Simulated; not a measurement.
Entries from a set of simulations; values are calculated unless marked as measured.

```xyz
6
Lattice="5.634 0.000 0.000 0.000 5.634 0.000 0.000 0.000 3.963" Properties=species:S:1:pos:R:3 pbc="T T T" subject="PtSe2 (model cell, started as rutile): from the cell to its phonons" method="DFT LDA, scalar-relativistic, plane waves, PAW" program="unnamed code" settings_of_one_run="cutoff 420 eV, 6×6×12 k-mesh, 2×2×2 q-mesh, Methfessel-Paxton occupations, smearing width 0.2 eV" cost="2 runs, 17 min in all on 8 threads of Arm Neoverse N1, shared host (the runs of this entry)" notes="The structure was built from a prototype and need not be the compound’s stable phase. The program’s warnings: phonon interpolation lacks quadrupole term and vibrations at or below zero. With no gap, or one that is small against the smearing, the frequencies hang on the k mesh and the smearing, most of all near Kohn anomalies. A semilocal functional can close a gap that the real compound would have, so the metallic treatment may be an artefact of the level. Spin-orbit coupling is left out, which can matter for the heavy elements here. The starting cell was built on a prototype and not taken from a measurement, so the phase need not exist. The q mesh stands for a supercell only 7.9 Å across, so branches between the solved wavevectors are rough. These are harmonic frequencies at zero temperature: anharmonic shifts, linewidths and thermal expansion are left out." space_group_within_0p01_a="P4_2/mnm" volume_per_atom="21.0 Å³" electronic_character="no gap on this mesh" highest_optical_mode_at_the_zone_centre_no_lo_to_term="254 cm⁻¹" lowest_optical_zone_centre_mode="-103 cm⁻¹" lowest_mode_on_the_q_mesh_acoustic_modes_at_gamma_apart="-110 cm⁻¹" highest_frequency_on_the_path_or_at_a_solved_wavevector="254 cm⁻¹" imaginary_modes_on_the_2x2x2_q_mesh="yes"
Pt    0.000    0.000    0.000
Pt    2.817    2.817    1.982
Se    1.746    1.746    0.000
Se    3.888    3.888    0.000
Se    4.563    1.071    1.982
Se    1.071    4.563    1.982
```

[Logs are printed without paths, hosts, clocks, repeated set-up lines and the standing remarks that a program may print on its own settings, such as how far it seeks lower states.]

[Hosts, paths, dates, database ids (printed as entryN), source tags and the programs' standing remarks are cut or masked in the printed files.]
